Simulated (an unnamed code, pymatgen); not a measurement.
# An unknown phase: cell and symmetry from its lines

Radiation: neutrons of λ = 1.909 Å. One phase. It contains Pb, Y and Cu. Its calculated density is 9.20 g/cm³.

The pattern is calculated, not measured: kinematic powder neutron diffraction, constant wavelength, bound coherent scattering lengths of natural elements, Lorentz factor 1/(sin² θ cos θ), nuclear scattering alone (pymatgen; isotropic B of 0.74 Å² (Pb), 1 Å² (Y) and 1.25 Å² (Cu)). Listed are lines of intensity 1 or more between 5° and 90°.

```
2θ (°)      I
18.394   11.2
26.922   13.1
36.022   14.5
37.867   88.0
40.738   97.8
51.861  100.0
52.812   77.0
54.191   50.2
55.494    5.0
57.304    1.8
59.390    6.2
65.593    1.0
65.982   64.5
69.575   31.7
73.827    1.5
76.399   51.7
78.308   54.9
79.394    2.6
79.481   24.3
80.923    3.8
82.717    1.9
87.482    7.2
88.591   21.1
```

**Task.** Index the lines, give the cell and say what the absences tell of the space group.

A cell with tetragonal axes accounts for every line: 1/d² = (h² + k²)/a² + l²/c². Least squares over the listed lines gives 1/a² = 0.052469 and 1/c² = 0.007010 Å⁻².

```
2θ (°)  1/d² obs  hkl  1/d² calc
18.394   0.02804  002    0.02804
26.922   0.05948  101    0.05948
36.022   0.10494  110    0.10494
37.867   0.11556  103    0.11556
40.738   0.13297  112    0.13298
51.861   0.20988  200    0.20988
52.812   0.21709  114    0.21709
54.191   0.22771  105    0.22771
55.494   0.23791  202    0.23792
57.304   0.25235  006    0.25235
59.390   0.26936  211    0.26936
65.593   0.32203  204    0.32203
65.982   0.32543  213    0.32543
69.575   0.35728  116    0.35728
73.827   0.39594  107    0.39594
76.399   0.41975  220    0.41975
78.308   0.43759  215    0.43759
79.394   0.44780  222    0.44779
```

(The table shows the first 18 lines; the rest index alike.) Cell: a = 4.3656 Å, c = 11.9441 Å; volume 227.6 Å³.

All indices obey h+k+l=2n, so the lattice is body-centred (I). The space group sets no further condition on zones or rows. Absences alone leave I4, I-4, I4/m, I422, I4mm, I-4m2, I-42m and I4/mmm; intensities must choose among them.

The cell's mass is ρV/1.6605 = 1261 u, which 2 × YCu2Pb2 (630.40 u each) matches.

Structure used (YCu2Pb2, I4/mmm (no. 139)):

```csv
site,atom,x,y,z
4e,Pb,0,0,0.3766
2a,Y,0,0,0
4d,Cu,1/2,0,1/4
```

The structure is made up (other elements in a known structure type) and was relaxed with DFT (PBE) in that symmetry; it need not be stable.

Wall times of the underlying runs (YCu2Pb2), all on 4 threads of Arm Neoverse V2, shared host:

| program | run | level | atoms | k-mesh | cutoff | wall time |
| --- | --- | --- | --- | --- | --- | --- |
| pymatgen | neutron powder pattern | – | – | – | – | 1.2 s |
| unnamed code | cell relaxation | PBE, spin-polarised | 5 | 9×9×9 | 420 eV | 73 s |

[Logs are printed without paths, hosts, clocks, repeated set-up lines and the standing remarks that a program may print on its own settings, such as how far it seeks lower states.]

[A formula made up here can match a known compound.]
